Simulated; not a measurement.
**La on Pb(111): change of the work function**

How does La on the bridge site change the work function of Pb(111) as the layer fills?

Program: an electronic-structure code. Level of theory: plane-wave DFT, PBE, built-in PAW, in the first sound run; inputs show where later runs differ. Results are calculated unless marked as measured.

## (1) Set-up

The cell holds 4 atoms: 4 Pb. Cell: a = 3.500 Å, b = 3.500 Å, c = 26.574 Å, α = 90.0°, β = 90.0°, γ = 60.0°. Vacuum lies along c.

As a file:

```cif
data_structure
_symmetry_space_group_name_H-M 'P 1'
_symmetry_Int_Tables_number 1
_cell_length_a 3.5002
_cell_length_b 3.5002
_cell_length_c 26.5737
_cell_angle_alpha 90.000
_cell_angle_beta 90.000
_cell_angle_gamma 60.000
_cell_volume 281.94
loop_
_atom_site_label
_atom_site_type_symbol
_atom_site_fract_x
_atom_site_fract_y
_atom_site_fract_z
_atom_site_occupancy
Pb1 Pb 0.00000 0.00000 0.33868 1
Pb2 Pb 0.33333 0.33333 0.44623 1
Pb3 Pb 0.66667 0.66667 0.55377 1
Pb4 Pb 0.00000 0.00000 0.66132 1
```

## (2) The clean slab

The bare slab comes first, as the zero from which every change is counted. The two lowest layers are held at bulk places and the upper ones relax. The dipole correction removes the false field that a one-sided slab makes across the periodic vacuum, so each face gets a flat vacuum level of its own.

Input file input.yaml:

```yaml
crystal:
  lattice:
    - [3.5001785669, 0.0, 0.0]
    - [1.7500892834, 3.0312435567, 0.0]
    - [0.0, 0.0, 26.5736514975]
  atoms:
    - { symbol: Pb, position: [0.0, 0.0, 0.3386813438] }
    - { symbol: Pb, position: [0.3333333333, 0.3333333333, 0.4462271146] }
    - { symbol: Pb, position: [0.6666666667, 0.6666666667, 0.5537728854] }
    - { symbol: Pb, position: [0.0, 0.0, 0.6613186562] }
kpoints:
  mp_grid: { grid: [10, 10, 1] }
hamiltonian:
  xc: pbe
scf:
  occupations: { method: fermi_dirac, width: 0.1 }
  convergence: { dr2_threshold: 1.0e-08 }
efield:
  axis: 3
  dipole_correction: true
  ramp_position: 0.97
  ramp_width: 0.06
relax:
  f_tol: 0.02
  max_steps: 60
  constraints: [{ sites: [0, 1] }]
output:
  write_potential: true
  write_density: true
  volumetric_format: npy
```

Launch:

```
dft run input.yaml --threads 4 --pin off --max-ram 12288MiB --backend cpu --events-out ev --progress --plain --runs-dir out
```

Numbers of over 12 decimals in the logs are rounded to 6 here.

The log of the run:

```text
Engine: dft, aarch64-unknown-linux-gnu
Pseudopotentials: kind: paw
Pseudopotential: Pb, paw, valence charge 14, recommended cutoff 420 eV (normal), Pb.paw
Functional definition: PBE
  parameter kappa = 0.804
  parameter beta = 0.066725
  exchange = pbe_x(kappa = kappa, mu = beta*pi^2/3)
  correlation = pbe_c(beta = beta)
Crystal: 4 atoms, lattice volume = 281.944 Å³
Basis set: ecut = 420 eV, 5471 PW (Γ), exchange–correlation on 48×48×360 points (8 copies of the dense FFT grid, shifted against one another)
Bands: 34, of which v1, the nominal top of the filled ones, is band 28 counted from 1 (27 counted from 0)
Symmetry: 6 space group operations
k-points: 14 of 100 (time reversal used)
Non-local potential: Pb, projectors of the file, l = 0: 2, l = 1: 2, l = 2: 2, l = 3: 2
PAW form: soft (Blöchl's): semilocal exchange-correlation on the pseudo side does not see the compensation charge
PAW one-centre angular grid: Pb, 590 points (default); XC on 64 Gauss nodes
Initial density: superposition of atomic densities (neutral atoms: chi_scale 0, normalization atom), corrected by the library's trained network
Initial wavefunctions: pseudopotential atomic-orbital guess
Functional: x = pbe(κ = 0.804, μ = 0.219515), c = pbe(β = 0.066725)
SCF iter   1: F=—  HF=-47625.331061 eV  |F-HF|=—  |Δ(HF+E_count)|=         —  Δρ=8.70e-4  dr2=1.64e-2  ethr=1.77e-3  p=0.000 e·Å  D=7.27e-14 V/Å  ΔV_dip=-0.00 eV  dr2_dipole=1.42e-8  V_vac-E_F(+/−)=3.69/3.69 eV  ⟨swp⟩=8.6  Hψ=2271  notcnv=0
efield: sawtooth ramp at fractional position 0.9700 (set: `efield.ramp_position`, or a place that a band, a saddle search or an elastic batch's reference lends), width 0.0600; the density the first Hamiltonian is built on has a dipole p = 0.000 e·Å; the dipole correction subtracts the counter field D = 7.27e-14 V/Å, which shifts the + side's vacuum level by -0.00 eV against the − side's; the planar-averaged density in the ramp window peaks in size at 1.4e-5 e/Å³
preconditioner: auto → LDOS  [metal: Δε(μ)=0.119 eV  Ē_g=15.837 eV  σ=0.100 eV  W_gap=0.29  n_scr=22 (ndim 8)  ℏωp=16.5 eV  f_vac=0.523  D(μ)=2.04/eV (n_scr^D=8)  β→1.0]
SCF iter   2: F=—  HF=-47625.332287 eV  |F-HF|=—  |Δ(HF+E_count)|=   1.23e-3  Δρ=6.22e-4  dr2=3.26e-3  ethr=2.93e-5  p=0.000 e·Å  D=2.41e-5 V/Å  ΔV_dip=-0.00 eV  dr2_dipole=1.57e-8  V_vac-E_F(+/−)=3.71/3.71 eV  ⟨swp⟩=2.4  Hψ=1031  notcnv=0  defer=2
SCF iter   3: F=—  HF=-47625.331963 eV  |F-HF|=—  |Δ(HF+E_count)|=   3.24e-4  Δρ=3.15e-4  dr2=1.03e-3  ethr=5.82e-6  p=0.000 e·Å  D=4.07e-6 V/Å  ΔV_dip=-0.00 eV  dr2_dipole=1.54e-10  V_vac-E_F(+/−)=3.73/3.73 eV  ⟨swp⟩=2.0  Hψ=881  notcnv=0  defer=2
SCF iter   4: F=—  HF=-47625.331832 eV  |F-HF|=—  |Δ(HF+E_count)|=   1.31e-4  Δρ=9.47e-5  dr2=9.45e-5  ethr=1.84e-6  p=-0.000 e·Å  D=-1.24e-6 V/Å  ΔV_dip=0.00 eV  dr2_dipole=4.55e-11  V_vac-E_F(+/−)=3.73/3.73 eV  ⟨swp⟩=2.5  Hψ=868  notcnv=0  defer=2
SCF iter   5: F=—  HF=-47625.331809 eV  |F-HF|=—  |Δ(HF+E_count)|=   2.28e-5  Δρ=2.05e-5  dr2=3.50e-6  ethr=1.69e-7  p=-0.000 e·Å  D=-6.22e-7 V/Å  ΔV_dip=0.00 eV  dr2_dipole=4.54e-12  V_vac-E_F(+/−)=3.73/3.73 eV  ⟨swp⟩=2.6  Hψ=882  notcnv=0  defer=2
SCF iter   6: F=—  HF=-47625.331849 eV  |F-HF|=—  |Δ(HF+E_count)|=   3.98e-5  Δρ=3.00e-6  dr2=6.08e-8  ethr=6.25e-9  p=-0.000 e·Å  D=-2.85e-7 V/Å  ΔV_dip=0.00 eV  dr2_dipole=2.04e-13  V_vac-E_F(+/−)=3.73/3.73 eV  ⟨swp⟩=2.5  Hψ=900  notcnv=0  defer=2
SCF iter   7: F=-47625.331849 eV  HF=-47625.331849 eV  |F-HF|=3.24e-9  |Δ(HF+E_count)|=   1.63e-8  Δρ=1.16e-6  dr2=8.88e-9  ethr=1.79e-11  p=-0.000 e·Å  D=-2.10e-8 V/Å  ΔV_dip=0.00 eV  dr2_dipole=3.24e-13  V_vac-E_F(+/−)=3.73/3.73 eV  ⟨swp⟩=9.6  Hψ=3433  notcnv=0
SCF 1 converged in 7 iterations: F = -47625.331849 eV  dr2 = 8.88e-9
  greatest PAW one-centre occupation: 0.978 electrons in one spin orbital (limit 2), on the Pb atom at site 0 (counted from 0), in its partial waves of l = 2
relax step   1: F+E_penalty+E_count = -47625.33184911 eV  Δ(F+E_penalty+E_count) = +0.000e0 eV  max|allowed force component| = 2.121e-1 eV/Å  Δτ_max = 0.0000 Å  (7 SCF iters, accepted)
Initial density: handed on by an earlier stage of this run
Initial wavefunctions: those handed on with the density
iter 1 solved again at ethr=2.50e-5 eV; its pass at ethr=3.10e-3 eV (dr2=1.40e-2 eV) is discarded
SCF iter   1: F=—  HF=-47625.345133 eV  |F-HF|=—  |Δ(HF+E_count)|=         —  Δρ=1.02e-3  dr2=1.46e-2  ethr=2.50e-5  p=-0.000 e·Å  D=-2.10e-8 V/Å  ΔV_dip=0.00 eV  dr2_dipole=3.12e-3  V_vac-E_F(+/−)=3.74/3.74 eV  ⟨swp⟩=2.0  Hψ=1967  notcnv=0  defer=2
efield: sawtooth ramp at fractional position 0.9700 (set: `efield.ramp_position`, or a place that a band, a saddle search or an elastic batch's reference lends), width 0.0600; the density the first Hamiltonian is built on has a dipole p = -0.000 e·Å; the dipole correction subtracts the counter field D = -2.10e-8 V/Å, which shifts the + side's vacuum level by +0.00 eV against the − side's; the planar-averaged density in the ramp window peaks in size at 1.5e-7 e/Å³
preconditioner: auto → LDOS  [metal: Δε(μ)=0.103 eV  Ē_g=15.822 eV  σ=0.100 eV  W_gap=0.25  n_scr=22 (ndim 8)  ℏωp=16.5 eV  f_vac=0.520  D(μ)=2.01/eV (n_scr^D=8)  β→1.0]
SCF iter   2: F=—  HF=-47625.344271 eV  |F-HF|=—  |Δ(HF+E_count)|=   8.62e-4  Δρ=3.24e-4  dr2=6.60e-4  ethr=2.50e-5  p=-0.002 e·Å  D=-1.22e-3 V/Å  ΔV_dip=0.03 eV  dr2_dipole=3.41e-6  V_vac-E_F(+/−)=3.78/3.75 eV  ⟨swp⟩=1.7  Hψ=500  notcnv=0  defer=2
SCF iter   3: F=—  HF=-47625.344238 eV  |F-HF|=—  |Δ(HF+E_count)|=   3.35e-5  Δρ=2.00e-4  dr2=2.55e-4  ethr=1.18e-6  p=-0.000 e·Å  D=-1.01e-4 V/Å  ΔV_dip=0.00 eV  dr2_dipole=1.45e-7  V_vac-E_F(+/−)=3.74/3.74 eV  ⟨swp⟩=2.0  Hψ=884  notcnv=0  defer=2
SCF iter   4: F=—  HF=-47625.344196 eV  |F-HF|=—  |Δ(HF+E_count)|=   4.19e-5  Δρ=4.18e-5  dr2=9.73e-6  ethr=4.55e-7  p=-0.000 e·Å  D=-1.35e-4 V/Å  ΔV_dip=0.00 eV  dr2_dipole=3.46e-7  V_vac-E_F(+/−)=3.74/3.74 eV  ⟨swp⟩=2.9  Hψ=865  notcnv=0  defer=2
SCF iter   5: F=—  HF=-47625.344205 eV  |F-HF|=—  |Δ(HF+E_count)|=   9.77e-6  Δρ=1.18e-5  dr2=1.44e-6  ethr=1.74e-8  p=-0.000 e·Å  D=-1.40e-4 V/Å  ΔV_dip=0.00 eV  dr2_dipole=3.16e-7  V_vac-E_F(+/−)=3.74/3.74 eV  ⟨swp⟩=2.4  Hψ=876  notcnv=0  defer=2
SCF iter   6: F=—  HF=-47625.344206 eV  |F-HF|=—  |Δ(HF+E_count)|=   4.80e-8  Δρ=2.47e-6  dr2=2.53e-8  ethr=2.57e-9  p=-0.000 e·Å  D=-1.50e-4 V/Å  ΔV_dip=0.00 eV  dr2_dipole=4.85e-9  V_vac-E_F(+/−)=3.74/3.74 eV  ⟨swp⟩=2.8  Hψ=881  notcnv=0  defer=2
SCF iter   7: F=-47625.344206 eV  HF=-47625.344206 eV  |F-HF|=1.17e-9  |Δ(HF+E_count)|=   2.26e-8  Δρ=7.53e-7  dr2=1.84e-9  ethr=1.79e-11  p=-0.000 e·Å  D=-1.47e-4 V/Å  ΔV_dip=0.00 eV  dr2_dipole=4.14e-11  V_vac-E_F(+/−)=3.74/3.74 eV  ⟨swp⟩=9.2  Hψ=3222  notcnv=0
SCF 2 converged in 7 iterations: F = -47625.344206 eV  dr2 = 1.84e-9
relax step   2: F+E_penalty+E_count = -47625.34420552 eV  Δ(F+E_penalty+E_count) = -1.236e-2 eV  max|allowed force component| = 4.831e-2 eV/Å  Δτ_max = 0.1179 Å  (7 SCF iters, accepted)
SCF iter   1: F=—  HF=-47625.344908 eV  |F-HF|=—  |Δ(HF+E_count)|=         —  Δρ=2.70e-4  dr2=1.17e-3  ethr=1.70e-5  p=-0.000 e·Å  D=-1.47e-4 V/Å  ΔV_dip=0.00 eV  dr2_dipole=2.49e-4  V_vac-E_F(+/−)=3.75/3.74 eV  ⟨swp⟩=4.1  Hψ=1311  notcnv=0  defer=6
efield: sawtooth ramp at fractional position 0.9700 (set: `efield.ramp_position`, or a place that a band, a saddle search or an elastic batch's reference lends), width 0.0600; the density the first Hamiltonian is built on has a dipole p = -0.000 e·Å; the dipole correction subtracts the counter field D = -1.47e-4 V/Å, which shifts the + side's vacuum level by +0.00 eV against the − side's; the planar-averaged density in the ramp window peaks in size at 2.6e-7 e/Å³
preconditioner: auto → LDOS  [metal: Δε(μ)=0.098 eV  Ē_g=15.823 eV  σ=0.100 eV  W_gap=0.23  n_scr=22 (ndim 8)  ℏωp=16.5 eV  f_vac=0.520  D(μ)=2.02/eV (n_scr^D=8)  β→1.0]
SCF iter   2: F=—  HF=-47625.344825 eV  |F-HF|=—  |Δ(HF+E_count)|=   8.32e-5  Δρ=8.11e-5  dr2=6.01e-5  ethr=2.09e-6  p=-0.001 e·Å  D=-4.39e-4 V/Å  ΔV_dip=0.01 eV  dr2_dipole=4.56e-6  V_vac-E_F(+/−)=3.76/3.75 eV  ⟨swp⟩=1.1  Hψ=589  notcnv=0  defer=6
SCF iter   3: F=—  HF=-47625.344812 eV  |F-HF|=—  |Δ(HF+E_count)|=   1.27e-5  Δρ=5.07e-5  dr2=1.84e-5  ethr=1.07e-7  p=-0.000 e·Å  D=-2.84e-4 V/Å  ΔV_dip=0.01 eV  dr2_dipole=5.71e-7  V_vac-E_F(+/−)=3.75/3.74 eV  ⟨swp⟩=2.1  Hψ=867  notcnv=0  defer=6
SCF iter   4: F=—  HF=-47625.344812 eV  |F-HF|=—  |Δ(HF+E_count)|=   6.62e-7  Δρ=9.05e-6  dr2=4.56e-7  ethr=3.29e-8  p=-0.000 e·Å  D=-2.68e-4 V/Å  ΔV_dip=0.01 eV  dr2_dipole=4.60e-9  V_vac-E_F(+/−)=3.75/3.74 eV  ⟨swp⟩=2.9  Hψ=901  notcnv=0  defer=6
SCF iter   5: F=—  HF=-47625.344845 eV  |F-HF|=—  |Δ(HF+E_count)|=   3.36e-5  Δρ=2.92e-6  dr2=1.04e-7  ethr=8.14e-10  p=-0.000 e·Å  D=-2.61e-4 V/Å  ΔV_dip=0.01 eV  dr2_dipole=2.91e-9  V_vac-E_F(+/−)=3.75/3.74 eV  ⟨swp⟩=2.4  Hψ=844  notcnv=0  defer=6
SCF iter   6: F=-47625.344845 eV  HF=-47625.344845 eV  |F-HF|=4.99e-9  |Δ(HF+E_count)|=   1.06e-8  Δρ=7.91e-7  dr2=5.77e-9  ethr=1.79e-11  p=-0.000 e·Å  D=-2.62e-4 V/Å  ΔV_dip=0.01 eV  dr2_dipole=2.52e-9  V_vac-E_F(+/−)=3.75/3.74 eV  ⟨swp⟩=7.5  Hψ=3446  notcnv=0
SCF 3 converged in 6 iterations: F = -47625.344845 eV  dr2 = 5.77e-9
relax step   3: F+E_penalty+E_count = -47625.34484536 eV  Δ(F+E_penalty+E_count) = -6.398e-4 eV  max|allowed force component| = 2.338e-3 eV/Å  Δτ_max = 0.0337 Å  (6 SCF iters, accepted)
NSCF: frozen V_eff on 14 k-points
the band table was solved once a step of the walk had ended and its energy, with any forces and stress, was formed, with the checks that follow a solve (2393 applications of the Hamiltonian). They found nothing against the state; the energy, forces and stress were not computed again (output.eigenvalues in the input reference)
SCF converged after 6 iterations
Free energy (F): -47625.344845 eV
Harris-Foulkes:  -47625.344845 eV  (|F-HF|=4.99e-9)
Internal energy: -47625.277923 eV  (E = F + TS)
E sigma→0 (E₀):  -47625.311384 eV
Entropy (-TS):   -0.066922 eV (-16.731 meV/atom)
Fermi energy:    2.587128 eV
Dipole field:    D = -0.000205 V/Å  (p = -0.000320 e·Å, saw-weighted, corrected)
Work function:   Φ+ = 3.7480 eV   Φ− = 3.7425 eV
Levels:          The Fermi level and band energies are counted from a zero that moves with the ramp; work functions are not
--- Per-component energies (eV) ---
  E_band       = -612.771676
  E_kinetic    = 1153.761525
  E_local      = -42978.286906  (includes V_loc(G=0)·N_el)
  E_nonlocal   = 1398.045628
  E_hartree    = 20840.284920
  E_xc         = -881.871544
  E_vxc        = -528.228469  (∫ρ·V_xc dr)
  E_paw        = -41622.020397  (= ΣΔE_a)
  E_vpaw       = -1338.634688  (= ΣTr[D̂ρ^β])
  E_aug_tail   = 0.000190  (compensation charges beyond the density's cutoff)
  E_efield     = 0.000000  (sawtooth field / dipole correction)
  E_vefield    = 0.000747  (∫n·V_field dr)
  E_ewald      = 14464.808660
  E_smearing   = -0.066922  (= −TS)
  E_closure    = -0.000000  (closes the sum)
  Σ components = -47625.344845   (vs F -47625.344845, Δ=0.00e0)
--- Forces (eV/Å), atoms counted from 1 ---
  atom   1  Pb     0.00000000     0.00000000     0.05936292
  atom   2  Pb    -0.00000000    -0.00000000    -0.05972112
  atom   3  Pb     0.00000000     0.00000000    -0.00197815
  atom   4  Pb    -0.00000000    -0.00000000     0.00233790
  max |Σ_I F_I| component: 1.55e-6 eV/Å
--- Band table (eV; the first three rows and the last of 14) ---
  k-point 0: bands = [... 24 lower, -0.8127, 0.9855, 3.4973, 5.4484, 6.0932, 6.9429, 7.0331, 8.4707, ... 2 higher]
  k-point 1: bands = [... 24 lower, -0.6240, 1.1464, 3.6061, 5.5626, 6.2350, 6.7214, 6.9377, 7.1555, ... 2 higher]
  k-point 2: bands = [... 24 lower, -0.0786, 1.5782, 3.5012, 4.2729, 4.6354, 5.4527, 5.9466, 6.4260, ... 2 higher]
  k-point 13: bands = [... 24 lower, 0.2061, 0.2748, 0.7641, 1.1084, 1.1951, 1.8852, 2.5053, 2.8581, ... 2 higher]
--- Relaxed structure (3 steps of the walk, 3 accepted, 0 SCFs on fresh bases) ---
  F+E_penalty+E_count = -47625.34484536 eV   max|allowed force component| = 2.338e-3 eV/Å
  atoms:
    - { symbol: Pb, position: [0.0, 0.0, 0.3386813438] }
    - { symbol: Pb, position: [0.333333, 0.333333, 0.4462271146] }
    - { symbol: Pb, position: [0.666667, 0.666667, 0.559476] }
    - { symbol: Pb, position: [0, 0, 0.665402] }
```

Run time: 7.2 s. Hardware: 4 threads of Arm Neoverse V2, shared host; peak memory 0.57 GiB.

Relaxation path:

| step | energy less that of the first step (eV) | largest force component (eV/Å) |
| --- | --- | --- |
| 1 | 0.0000 | 0.2121 |
| 2 | -0.0124 | 0.0483 |
| 3 | -0.0130 | 0.0023 |

The run keeps the 6 symmetry operations that it works with, so distortions that break them were not tested.

The atoms that moved most (Å):

| atom | dx | dy | dz | length |
| --- | --- | --- | --- | --- |
| Pb3 | 0.000 | 0.000 | 0.152 | 0.152 |
| Pb4 | 0.000 | 0.000 | 0.109 | 0.109 |

Numbers from this step:

```
energy at zero smearing   : -47625.3114 eV
work function, upper face : 3.748 eV
dipole along the normal   : -3.20e-4 e·Å
```

Running mean over 2.858 Å of the planar mean; the ramp of the sawtooth is left out. Electron's electrostatic potential energy less the Fermi level against z:

| z (Å) | electron's electrostatic potential energy less the Fermi level (eV) |
| --- | --- |
| 3.5 | 3.74 |
| 4.0 | 3.74 |
| 4.5 | 3.74 |
| 5.0 | 3.73 |
| 5.5 | 3.70 |
| 6.0 | 3.59 |
| 6.5 | 3.24 |
| 7.0 | 1.92 |
| 7.5 | -0.569 |
| 8.0 | -3.19 |
| 8.5 | -4.90 |
| 9.0 | -5.37 |
| 9.5 | -5.45 |
| 10.0 | -5.47 |
| 10.5 | -5.49 |
| 11.0 | -5.49 |
| 11.5 | -5.48 |
| 12.0 | -5.42 |
| 12.5 | -5.17 |
| 13.0 | -4.76 |
| 13.5 | -4.71 |
| 14.0 | -4.95 |
| 14.5 | -5.36 |
| 15.0 | -5.49 |
| 15.5 | -5.61 |
| 16.0 | -5.71 |
| 16.5 | -5.71 |
| 17.0 | -5.60 |
| 17.5 | -5.45 |
| 18.0 | -5.16 |
| 18.5 | -3.98 |
| 19.0 | -1.54 |
| 19.5 | 1.10 |
| 20.0 | 2.93 |
| 20.5 | 3.51 |
| 21.0 | 3.68 |
| 21.5 | 3.73 |
| 22.0 | 3.74 |
| 22.5 | 3.75 |
| 23.0 | 3.75 |

The relaxation took 3 steps and lowered the energy by 0.013 eV; the largest force on the free atoms ends at 0.0023 eV/Å.

The work function of the upper face is 3.75 eV.

(Continued in part 2 of 5.)

[Logs are printed without paths, hosts, clocks, repeated set-up lines and the standing remarks that a program may print on its own settings, such as how far it seeks lower states.]

[Hosts, paths, dates, database ids (printed as entryN), source tags and the programs' standing remarks are cut or masked in the printed files.]

[Maps of the electrostatic potential energy from the program leave out the sawtooth potential of an applied field or a dipole correction, so their vacuum need not be flat; planar profiles and work functions include it.]
